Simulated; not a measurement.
# linear Rh chain: one bond drawn out

Wanted: the passage from contact to tunnelling in a linear Rh chain.

Main program and level: unnamed code; DFT revPBE, plane waves, PAW; relaxation of a chain's period, in the first sound run; inputs show where later runs differ.

## (1) Starting point

The cell holds 1 atom: 1 Rh. Cell: a = 7.500 Å, b = 7.500 Å, c = 2.641 Å, α = 90.0°, β = 90.0°, γ = 90.0°. Vacuum lies along a and b. The structure's axis is c.

## (2) The relaxed wire

Band widths follow the bond lengths, so the chain is relaxed first. The atoms and the third cell vector are free; the box across stays fixed as vacuum. Moments are seeded so that a magnetic state can form if it lies lower. A Fermi-Dirac smearing is set since the result may be a metal. The pressure printed is a third of the stress's trace over the whole box, vacuum included; only the stress along the axis is relaxed.

Contents of input.yaml:

```yaml
crystal:
  lattice:
    - [7.5, 0.0, 0.0]
    - [0.0, 7.5, 0.0]
    - [0.0, 0.0, 2.6412]
  atoms:
    - { symbol: Rh, position: [0.5, 0.5, 0.0], spin: 1.0 }
magnetization:
  spin_polarized: true
kpoints:
  mp_grid: { grid: [1, 1, 31] }
scf:
  occupations: { method: fermi_dirac, width: 0.05 }
hamiltonian:
  xc: revpbe
relax:
  cell: { fix: [a, b, alpha, beta, gamma] }
  max_steps: 60
```

Command:

```bash
$ dft run input.yaml --threads 4 --pin off --max-ram 8192MiB --backend cpu --events-out ev --progress --plain --runs-dir out
```

Numbers of over 12 decimals in the logs are rounded to 6 here.

Log:

```text
Engine: dft, x86_64-unknown-linux-gnu
Pseudopotentials: kind: paw
Pseudopotential: Rh, paw, valence charge 17, recommended cutoff 420 eV (normal), Rh.paw
Functional definition: revPBE
  parameter kappa = 1.245
  parameter beta = 0.066725
  exchange = pbe_x(kappa = kappa, mu = beta*pi^2/3)
  correlation = pbe_c(beta = beta)
Crystal: 1 atoms, lattice volume = 148.567 Å³
Basis set: ecut = 420 eV, 2929 PW (Γ), exchange–correlation on 108×108×36 points (8 copies of the dense FFT grid, shifted against one another)
Bands: 13, of which v1, the nominal top of the filled ones, is band 9 counted from 1 (8 counted from 0)
Symmetry: 16 space group operations
Space group: P4/mmm (ITA 123), of the structure as read, at distance tolerance 5.3e-5 Å
Magnetic group: BNS 123.339 (UNI 999), of the structure as read, at distance tolerance 5.3e-5 Å
k-points: 16 of 31
Non-local potential: Rh, projectors of the file, l = 0: 3, l = 1: 2, l = 2: 2, l = 3: 1
PAW form: soft (Blöchl's): semilocal exchange-correlation on the pseudo side does not see the compensation charge
PAW frozen core: Rh, regenerated for the run's functional, and the local potential with it (the file was generated under x = pbe(κ = 0.804, μ = 0.219515), c = pbe(β = 0.066725))
PAW one-centre angular grid: Rh, 590 points (default); XC on 64 Gauss nodes
Initial density: superposition of atomic densities (neutral atoms: chi_scale 0, normalization atom)
Starting moments: Σ|m| = 1 μB on 1 of 1 site
Initial wavefunctions: pseudopotential atomic-orbital guess
Functional: x = revpbe(κ = 1.245, μ = 0.219515), c = pbe(β = 0.066725)
iter 1 solved again at ethr=7.05e-4 eV; its pass at ethr=3.10e-3 eV (dr2=1.20e-1 eV) is discarded
SCF iter   1: F=—  HF=-6404.653869 eV  |F-HF|=—  |Δ(HF+E_count)|=         —  Δρ=9.51e-3 (↑9.51e-3 ↓7.72e-3)  dr2=1.22e-1  dr2_m=2.08e-2  M=1.145 μB ∫|m|=1.145 μB  β_m=0.30  ethr=7.05e-4  ⟨swp⟩=1.0  Hψ=2788  notcnv=0
Mixer restart at iter 1: flushing history
preconditioner: auto → LDOS  [metal: Δε(μ)=0.023 eV  Ē_g=5.300 eV  σ=0.050 eV  W_gap=0.11  n_scr=20 (ndim 8)  ℏωp=9.1 eV  f_vac=0.687  D(μ)=6.02/eV (n_scr^D=54)]
spin=Collinear: LDOS preconditioning applied to the charge; magnetization (m = ρ↑ − ρ↓) channel mixes plain (no charge-response kernel on spin).
SCF iter   2: F=—  HF=-6404.789696 eV  |F-HF|=—  |Δ(HF+E_count)|=         —  Δρ=1.56e-2 (↑1.40e-2 ↓1.56e-2)  dr2=4.29e-2  dr2_m=2.89e-1  M=1.830 μB ∫|m|=1.830 μB  β_m=0.30  ethr=7.05e-4  ⟨swp⟩=2.0  Hψ=533  notcnv=0
Mixer restart at iter 2: flushing history
SCF iter   3: F=—  HF=-6404.775533 eV  |F-HF|=—  |Δ(HF+E_count)|=   1.42e-2  Δρ=1.16e-2 (↑1.06e-2 ↓1.16e-2)  dr2=2.07e-2  dr2_m=1.63e-1  M=1.876 μB ∫|m|=1.876 μB  β_m=0.65  ethr=2.53e-4  ⟨swp⟩=2.0  Hψ=523  notcnv=0
SCF iter   4: F=—  HF=-6404.775775 eV  |F-HF|=—  |Δ(HF+E_count)|=   2.42e-4  Δρ=1.03e-3 (↑9.20e-4 ↓1.03e-3)  dr2=6.36e-4  dr2_m=1.13e-3  M=1.966 μB ∫|m|=1.966 μB  β_m=0.70  ethr=1.22e-4  ⟨swp⟩=2.4  Hψ=767  notcnv=0
SCF iter   5: F=—  HF=-6404.776517 eV  |F-HF|=—  |Δ(HF+E_count)|=   7.42e-4  Δρ=4.92e-4 (↑2.99e-4 ↓4.92e-4)  dr2=3.69e-4  dr2_m=1.61e-4  M=1.967 μB ∫|m|=1.967 μB  β_m=0.85  ethr=3.74e-6  ⟨swp⟩=2.1  Hψ=768  notcnv=0
SCF iter   6: F=—  HF=-6404.776953 eV  |F-HF|=—  |Δ(HF+E_count)|=   4.36e-4  Δρ=2.31e-4 (↑8.80e-5 ↓2.31e-4)  dr2=4.58e-5  dr2_m=1.78e-5  M=1.972 μB ∫|m|=1.972 μB  β_m=0.81  ethr=2.17e-6  ⟨swp⟩=2.2  Hψ=720  notcnv=0
SCF iter   7: F=—  HF=-6404.776972 eV  |F-HF|=—  |Δ(HF+E_count)|=   1.90e-5  Δρ=2.30e-4 (↑2.39e-5 ↓2.30e-4)  dr2=1.35e-5  dr2_m=2.02e-5  M=1.972 μB ∫|m|=1.973 μB  β_m=0.90  ethr=2.69e-7  ⟨swp⟩=2.0  Hψ=779  notcnv=0
SCF iter   8: F=—  HF=-6404.777006 eV  |F-HF|=—  |Δ(HF+E_count)|=   3.47e-5  Δρ=2.71e-4 (↑1.56e-5 ↓2.71e-4)  dr2=1.54e-5  dr2_m=2.76e-5  M=1.972 μB ∫|m|=1.973 μB  β_m=0.95  ethr=7.93e-8  ⟨swp⟩=2.0  Hψ=779  notcnv=0
SCF iter   9: F=-6404.777097 eV  HF=-6404.777072 eV  |F-HF|=2.52e-5  |Δ(HF+E_count)|=   6.59e-5  Δρ=3.54e-4 (↑1.98e-5 ↓3.54e-4)  dr2=2.67e-5  dr2_m=4.70e-5  M=1.972 μB ∫|m|=1.972 μB  β_m=0.95  ethr=7.93e-8  ⟨swp⟩=2.1  Hψ=795  notcnv=0
SCF iter  10: F=-6404.777312 eV  HF=-6404.777257 eV  |F-HF|=5.46e-5  |Δ(HF+E_count)|=   1.85e-4  Δρ=5.18e-4 (↑2.70e-5 ↓5.18e-4)  dr2=5.64e-5  dr2_m=1.00e-4  M=1.972 μB ∫|m|=1.973 μB  β_m=0.96  ethr=7.93e-8  ⟨swp⟩=2.0  Hψ=768  notcnv=0
SCF iter  11: F=-6404.777978 eV  HF=-6404.777836 eV  |F-HF|=1.42e-4  |Δ(HF+E_count)|=   5.79e-4  Δρ=8.41e-4 (↑4.37e-5 ↓8.41e-4)  dr2=1.50e-4  dr2_m=2.65e-4  M=1.972 μB ∫|m|=1.973 μB  β_m=0.97  ethr=7.93e-8  ⟨swp⟩=3.4  Hψ=997  notcnv=0
SCF iter  12: F=-6404.780158 eV  HF=-6404.779764 eV  |F-HF|=3.94e-4  |Δ(HF+E_count)|=   1.93e-3  Δρ=1.40e-3 (↑7.75e-5 ↓1.40e-3)  dr2=4.29e-4  dr2_m=7.42e-4  M=1.973 μB ∫|m|=1.973 μB  β_m=0.83  ethr=7.93e-8  ⟨swp⟩=3.0  Hψ=1105  notcnv=0
SCF iter  13: F=-6404.785427 eV  HF=-6404.785100 eV  |F-HF|=3.27e-4  |Δ(HF+E_count)|=   5.34e-3  Δρ=1.21e-3 (↑1.85e-4 ↓1.21e-3)  dr2=4.55e-4  dr2_m=6.38e-4  M=1.975 μB ∫|m|=1.976 μB  β_m=1.00  ethr=7.93e-8  ⟨swp⟩=3.2  Hψ=1144  notcnv=0
SCF iter  14: F=-6404.783684 eV  HF=-6404.778097 eV  |F-HF|=5.59e-3  |Δ(HF+E_count)|=   7.00e-3  Δρ=6.04e-3 (↑3.15e-4 ↓6.04e-3)  dr2=1.20e-2  dr2_m=1.14e-2  M=1.992 μB ∫|m|=1.994 μB  β_m=1.00  ethr=7.93e-8  ⟨swp⟩=4.1  Hψ=1328  notcnv=0  recentre
SCF iter  15: F=-6404.786159 eV  HF=-6404.785908 eV  |F-HF|=2.50e-4  |Δ(HF+E_count)|=   7.81e-3  Δρ=1.61e-3 (↑2.40e-4 ↓1.61e-3)  dr2=1.35e-3  dr2_m=7.02e-4  M=1.982 μB ∫|m|=1.983 μB  β_m=0.86  ethr=7.93e-8  ⟨swp⟩=3.2  Hψ=1187  notcnv=0
SCF iter  16: F=-6404.785909 eV  HF=-6404.785184 eV  |F-HF|=7.25e-4  |Δ(HF+E_count)|=   7.24e-4  Δρ=2.32e-3 (↑2.21e-4 ↓2.32e-3)  dr2=2.31e-3  dr2_m=1.56e-3  M=1.984 μB ∫|m|=1.985 μB  β_m=0.65  ethr=7.93e-8  ⟨swp⟩=2.2  Hψ=719  notcnv=0
SCF iter  17: F=-6404.786147 eV  HF=-6404.785698 eV  |F-HF|=4.50e-4  |Δ(HF+E_count)|=   5.13e-4  Δρ=1.79e-3 (↑1.58e-4 ↓1.79e-3)  dr2=1.40e-3  dr2_m=9.38e-4  M=1.983 μB ∫|m|=1.985 μB  β_m=0.09  ethr=7.93e-8  ⟨swp⟩=2.0  Hψ=810  notcnv=0
SCF iter  18: F=-6404.786286 eV  HF=-6404.785920 eV  |F-HF|=3.66e-4  |Δ(HF+E_count)|=   2.22e-4  Δρ=1.45e-3 (↑3.90e-5 ↓1.45e-3)  dr2=7.31e-4  dr2_m=7.05e-4  M=1.984 μB ∫|m|=1.986 μB  β_m=0.73  ethr=7.93e-8  ⟨swp⟩=2.8  Hψ=914  notcnv=0
SCF iter  19: F=-6404.786302 eV  HF=-6404.785953 eV  |F-HF|=3.49e-4  |Δ(HF+E_count)|=   3.30e-5  Δρ=1.41e-3 (↑3.16e-5 ↓1.41e-3)  dr2=7.03e-4  dr2_m=6.77e-4  M=1.985 μB ∫|m|=1.986 μB  β_m=0.30  ethr=7.93e-8  ⟨swp⟩=2.2  Hψ=719  notcnv=0
[...]
SCF iter  11: F=-6405.169898 eV  HF=-6405.169898 eV  |F-HF|=3.46e-11  |Δ(HF+E_count)|=  3.78e-10  Δρ=3.77e-7 (↑3.51e-8 ↓3.77e-7)  dr2=8.01e-11  dr2_m=4.29e-11  M=0.353 μB ∫|m|=0.353 μB  ethr=1.00e-12  ⟨swp⟩=1.0  Hψ=1247  notcnv=0
SCF 3 converged in 11 iterations: F = -6405.169898 eV  dr2 = 8.01e-11
relax step   3: F+E_penalty+E_count = -6405.16989769 eV  Δ(F+E_penalty+E_count) = -2.176e-1 eV  max|allowed force component| = 0.000e0 eV/Å  Δτ_max = 0.0000 Å  P = -1.372 GPa  Ω = 134.082 Å³  energy of the carried Pulay correction = +1.092e-3 eV  fix = [a, b, alpha, beta, gamma]  reactions: a -0.142, b -0.142 GPa  (11 SCF iters, dr2 threshold 1.00e-7 eV, accepted)
[...]
relax step   4: F+E_penalty+E_count = -6405.26411917 eV  Δ(F+E_penalty+E_count) = -9.422e-2 eV  max|allowed force component| = 0.000e0 eV/Å  Δτ_max = 0.0000 Å  P = -0.044 GPa  Ω = 126.840 Å³  energy of the carried Pulay correction = +1.671e-3 eV  fix = [a, b, alpha, beta, gamma]  reactions: a -0.146, b -0.146 GPa  (10 SCF iters, dr2 threshold 1.00e-7 eV, accepted)
[...]
relax step   5: F+E_penalty+E_count = -6405.26418691 eV  Δ(F+E_penalty+E_count) = -6.774e-5 eV  max|allowed force component| = 0.000e0 eV/Å  Δτ_max = 0.0000 Å  P = -0.116 GPa  Ω = 127.129 Å³  energy of the carried Pulay correction = +1.647e-3 eV  fix = [a, b, alpha, beta, gamma]  reactions: a -0.146, b -0.146 GPa  (7 SCF iters, dr2 threshold 6.35e-8 eV, accepted)
[...]
relax step   6: F+E_penalty+E_count = -6405.26420694 eV  Δ(F+E_penalty+E_count) = -2.004e-5 eV  max|allowed force component| = 0.000e0 eV/Å  Δτ_max = 0.0000 Å  P = -0.098 GPa  Ω = 127.052 Å³  energy of the carried Pulay correction = +1.653e-3 eV  fix = [a, b, alpha, beta, gamma]  reactions: a -0.146, b -0.146 GPa  (6 SCF iters, dr2 threshold 8.21e-9 eV, accepted)
Basis set: ecut = 420 eV, 2479 PW (Γ), exchange–correlation on 108×108×32 points (8 copies of the dense FFT grid, shifted against one another)
Initial wavefunctions: pseudopotential atomic-orbital guess (no wavefunctions were taken with the density)
iter 1 solved again at ethr=5.60e-7 eV; its pass at ethr=3.10e-3 eV (dr2=9.52e-5 eV) is discarded
SCF iter   1: F=—  HF=-6405.260838 eV  |F-HF|=—  |Δ(HF+E_count)|=         —  Δρ=2.24e-4 (↑2.01e-4 ↓2.24e-4)  dr2=4.25e-5  dr2_m=9.87e-7  M=0.354 μB ∫|m|=0.354 μB  β_m=0.65  ethr=5.60e-7  ⟨swp⟩=2.8  Hψ=3360  notcnv=0
preconditioner: auto → LDOS  [metal: Δε(μ)=0.054 eV  Ē_g=6.678 eV  σ=0.050 eV  W_gap=0.25  n_scr=8 (ndim 8)  ℏωp=9.9 eV  f_vac=0.704  D(μ)=3.36/eV (n_scr^D=20)]
spin=Collinear: LDOS preconditioning applied to the charge; magnetization (m = ρ↑ − ρ↓) channel mixes plain (no charge-response kernel on spin).
SCF iter   2: F=—  HF=-6405.260848 eV  |F-HF|=—  |Δ(HF+E_count)|=   9.58e-6  Δρ=7.14e-5 (↑6.48e-5 ↓7.14e-5)  dr2=2.33e-6  dr2_m=2.17e-6  M=0.356 μB ∫|m|=0.356 μB  β_m=0.48  ethr=2.50e-7  ⟨swp⟩=2.9  Hψ=748  notcnv=0
SCF iter   3: F=—  HF=-6405.260852 eV  |F-HF|=—  |Δ(HF+E_count)|=   3.78e-6  Δρ=4.85e-5 (↑4.15e-5 ↓4.85e-5)  dr2=8.97e-7  dr2_m=1.27e-6  M=0.356 μB ∫|m|=0.356 μB  β_m=0.74  ethr=1.37e-8  ⟨swp⟩=2.0  Hψ=609  notcnv=0
SCF iter   4: F=—  HF=-6405.260855 eV  |F-HF|=—  |Δ(HF+E_count)|=   3.00e-6  Δρ=1.88e-5 (↑7.34e-6 ↓1.88e-5)  dr2=1.46e-7  dr2_m=1.56e-7  M=0.357 μB ∫|m|=0.357 μB  β_m=0.82  ethr=5.28e-9  ⟨swp⟩=2.0  Hψ=663  notcnv=0
SCF iter   5: F=—  HF=-6405.260855 eV  |F-HF|=—  |Δ(HF+E_count)|=   8.86e-8  Δρ=6.09e-6 (↑4.52e-6 ↓6.09e-6)  dr2=1.85e-8  dr2_m=2.21e-8  M=0.357 μB ∫|m|=0.357 μB  β_m=0.86  ethr=8.60e-10  ⟨swp⟩=2.1  Hψ=642  notcnv=0
SCF iter   6: F=—  HF=-6405.260855 eV  |F-HF|=—  |Δ(HF+E_count)|=   3.99e-8  Δρ=1.22e-6 (↑1.16e-6 ↓1.22e-6)  dr2=3.70e-9  dr2_m=2.98e-10  M=0.357 μB ∫|m|=0.358 μB  β_m=0.76  ethr=1.09e-10  ⟨swp⟩=2.0  Hψ=692  notcnv=0
SCF iter   7: F=—  HF=-6405.260855 eV  |F-HF|=—  |Δ(HF+E_count)|=  5.87e-10  Δρ=8.26e-7 (↑3.62e-7 ↓8.26e-7)  dr2=7.53e-10  dr2_m=1.57e-10  M=0.358 μB ∫|m|=0.358 μB  β_m=0.73  ethr=2.18e-11  ⟨swp⟩=1.4  Hψ=429  notcnv=0
SCF iter   8: F=—  HF=-6405.260855 eV  |F-HF|=—  |Δ(HF+E_count)|=   2.69e-7  Δρ=1.11e-7 (↑1.03e-7 ↓1.11e-7)  dr2=1.11e-11  dr2_m=3.12e-12  M=0.358 μB ∫|m|=0.358 μB  β_m=0.79  ethr=4.43e-12  ⟨swp⟩=2.0  Hψ=661  notcnv=0
SCF iter   9: F=—  HF=-6405.260855 eV  |F-HF|=—  |Δ(HF+E_count)|=  9.09e-13  Δρ=5.39e-8 (↑4.00e-8 ↓5.39e-8)  dr2=3.19e-12  dr2_m=3.42e-13  M=0.358 μB ∫|m|=0.358 μB  β_m=0.89  ethr=1.00e-12  ⟨swp⟩=1.4  Hψ=429  notcnv=0
SCF iter  10: F=-6405.260855 eV  HF=-6405.260855 eV  |F-HF|=5.46e-12  |Δ(HF+E_count)|=  9.09e-13  Δρ=1.20e-8 (↑4.94e-9 ↓1.20e-8)  dr2=1.26e-13  dr2_m=4.61e-14  M=0.358 μB ∫|m|=0.358 μB  ethr=1.00e-12  ⟨swp⟩=3.9  Hψ=1619  notcnv=0
SCF 7 converged in 10 iterations: F = -6405.260855 eV  dr2 = 1.26e-13
relax step   7: F+E_penalty+E_count = -6405.26085460 eV  Δ(F+E_penalty+E_count) = +3.352e-3 eV  max|allowed force component| = 0.000e0 eV/Å  Δτ_max = 0.0000 Å  P = -0.097 GPa  Ω = 127.052 Å³  fix = [a, b, alpha, beta, gamma]  reactions: a -0.146, b -0.146 GPa  stress off target by 3.63e-4 GPa on what of the cell is left free  SCF on the basis re-selected at this cell (its energy is not comparable with the rows above)  (10 SCF iters)
basis re-selected at this cell: Δ(F+E_penalty+E_count) = +3.352e-3 eV, ΔP = +0.000 GPa vs the last step (what re-selecting the basis moved, of the pressure what is left beyond the Pulay correction that the steps carried, after the strain that the cell walked since its last selection, with what the two solves' SCF thresholds leave and, on support functions, any second-order correction that the steps lacked; it is no measure of the basis error at this ecutwfc). The dense FFT grid was sized anew with the basis: this SCF ran on 54×54×16 points, the steps before it on 54×54×18, so part of this shift can come from that change (see relax.cell in the input reference). [rest of the remark cut]
SCF converged after 10 iterations
Magnetization: 0.3575 μB (8.6788 up, 8.3212 down)
Absolute magnetization: 0.3576 μB (∫|ρ↑−ρ↓|, with the PAW one-centre terms)
Spin contamination: 0.0012 ħ² per cell (⟨S²⟩ above its minimum at these occupations)
Per-site moments (μB) at R_I (Å): [(0.263177, 0.931716)]
Free energy (F): -6405.260855 eV
Harris-Foulkes:  -6405.260855 eV  (|F-HF|=5.46e-12)
Internal energy: -6405.234863 eV  (E = F + TS)
E sigma→0 (E₀):  -6405.247859 eV
Entropy (-TS):   -0.025992 eV (-25.992 meV/atom)
Fermi energy:    -2.217261 eV
--- Per-component energies (eV) ---
  E_band       = -483.319976
  E_kinetic    = 573.350467
  E_local      = -5347.637796  (includes V_loc(G=0)·N_el)
  E_nonlocal   = 360.035548
  E_hartree    = 2239.701588
  E_xc         = -218.764007
  E_vxc        = -273.566878  (∫ρ·V_xc dr)
  E_paw        = -3594.807652  (= ΣΔE_a)
  E_vpaw       = -274.905391  (= ΣTr[D̂ρ^β])
  E_aug_tail   = 0.000926  (compensation charges beyond the density's cutoff)
  E_ewald      = -417.039074
  E_core_change = -0.074863  (= ΣΔE_core)
  E_smearing   = -0.025992  (= −TS)
  E_closure    = -0.000000  (closes the sum)
  Σ components = -6405.260855   (vs F -6405.260855, Δ=0.00e0)
--- Forces (eV/Å), atoms counted from 1 ---
  atom   1  Rh    -0.00000000     0.00000000     0.00000000
  max |Σ_I F_I| component: 2.52e-29 eV/Å
--- Stress (GPa, compression-positive) ---
       -0.146054       0.000000       0.000000
        0.000000      -0.146054       0.000000
        0.000000       0.000000      -0.000363
  P = ⅓ Tr σ = -0.0975 GPa (-0.975 kbar)
--- Relaxed structure (6 steps of the walk, 6 accepted, 1 SCFs on fresh bases) ---
  F+E_penalty+E_count = -6405.26085460 eV   max|allowed force component| = 0.000e0 eV/Å   (the final SCF, on the basis selected at the relaxed cell)
  cell:  # Å, volume = 127.0522 Å³
    - [7.5, 0.0, 0.0]
    - [0.0, 7.5, 0.0]
    - [0.0, 0.0, 2.258705]
  atoms:
    - { symbol: Rh, position: [0.5, 0.5, 0.0] }
```

Elapsed: 6.2 s, on 4 threads of AMD EPYC 9R45, shared host; peak memory 0.49 GiB; 19 s of CPU time.

Relaxation path:

```tsv
step	energy less that of the first step (eV)	largest force component (eV/Å)	pressure (GPa)	volume (Å³)
1	0.0000	0.0000	-1.22	148.57
2	-0.1658	0.0000	-1.85	141.32
3	-0.3834	0.0000	-1.37	134.08
4	-0.4776	0.0000	-0.04	126.84
5	-0.4777	0.0000	-0.12	127.13
6	-0.4777	0.0000	-0.10	127.05
7*	-0.4743	0.0000	-0.10	127.05
```

Relaxation steps marked * repeat the geometry before them on a plane-wave basis chosen anew for their cell, so energy and pressure can jump there.

```tsv
cell as run	before	after	change
c (Å)	2.641	2.259	-14.5 %
```

Final coordinates:

```cif
data_structure
_symmetry_space_group_name_H-M 'P 1'
_symmetry_Int_Tables_number 1
_cell_length_a 7.5000
_cell_length_b 7.5000
_cell_length_c 2.2587
_cell_angle_alpha 90.000
_cell_angle_beta 90.000
_cell_angle_gamma 90.000
_cell_volume 127.05
loop_
_atom_site_label
_atom_site_type_symbol
_atom_site_fract_x
_atom_site_fract_y
_atom_site_fract_z
_atom_site_occupancy
Rh1 Rh 0.50000 0.50000 0.00000 1
```

Numbers from this step:

```
energy at zero smearing    : -6405.2479 eV
total moment               : 0.3575 μB
absolute moment            : 0.3576 μB
cell length along the wire : 2.259 Å
```

Site moment by atom:

```tsv
atom	site moment (μB)
Rh1	0.263
```

The cell's length comes to 2.259 Å with an absolute moment of 0.36 μB a cell. That is -14 % against the start, more than a small adjustment.

The cell shrank by 14.5 % in its periodic edges.

(Part 1 of 5 ends here.)

[Logs are printed without paths, hosts, clocks, repeated set-up lines and the standing remarks that a program may print on its own settings, such as how far it seeks lower states.]

[Hosts, paths, dates, database ids (printed as entryN), source tags and the programs' standing remarks are cut or masked in the printed files.]
